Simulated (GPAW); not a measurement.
Entries from a set of simulations; values are calculated unless marked as measured.

### tetragonal PbO monolayer: simulated STM images

The cell holds 4 atoms: 2 Pb and 2 O. Cell: a = 3.952 Å, b = 3.952 Å, c = 16.454 Å, α = 90.0°, β = 90.0°, γ = 90.0°. Vacuum lies along c.

```xyz
4
Lattice="3.9523 0.0000 0.0000 0.0000 3.9523 0.0000 0.0000 0.0000 16.4538" Properties=species:S:1:pos:R:3
Pb    1.9761    0.0000    7.0000
O     0.0000    0.0000    8.2269
O     1.9761    1.9761    8.2269
Pb    0.0000    1.9761    9.4538
```

* method: GPAW, PAW setups; slab in vacuum (and 1 further level or step)
* program: GPAW 26.7.0
* settings of one run: mode pw, cutoff 500 eV, PBE, k mesh (7, 7), fermi-dirac smearing, smearing width 0.05 eV, nbands 200, dipole on, probe 4.8 Å, height 3 Å, vac 7 Å, STM (-0.5, 0.5) V
* cost: 2 runs, 10 min in all on 1 thread of Intel Xeon Platinum 8488C (Sapphire Rapids), shared host (the runs of this entry)
* notes: The layer’s cell and atoms come from the relaxation; spin-orbit coupling and temperature are left out.
* work function, upper and lower face (Fermi level placed in the gap by the smearing): 3.511 and 3.516 eV
* ionisation energy from the upper face (highest filled level on the mesh): 4.71 eV
* electron affinity from the upper face (lowest empty Kohn-Sham level on the mesh): 1.97 eV
* dipole along the normal: 5.1e-4 e Å

With plane waves and PBE the ionisation energy from the upper face is 4.71 eV and the Kohn-Sham electron affinity 1.97 eV. The levels nearest the Fermi level on the mesh lie 2.74 eV apart, so the slab is gapped there: the smearing puts the Fermi level inside the gap, and from either face the ionisation energy is the work function plus 1.2 eV. Both are Kohn-Sham levels on the mesh, and semilocal gaps are too small, so the affinity tends to come out too large and the ionisation energy too small.

[Logs are printed without paths, hosts, clocks, repeated set-up lines and the standing remarks that a program may print on its own settings, such as how far it seeks lower states.]

[Hosts, paths, dates, database ids (printed as entryN), source tags and the programs' standing remarks are cut or masked in the printed files.]
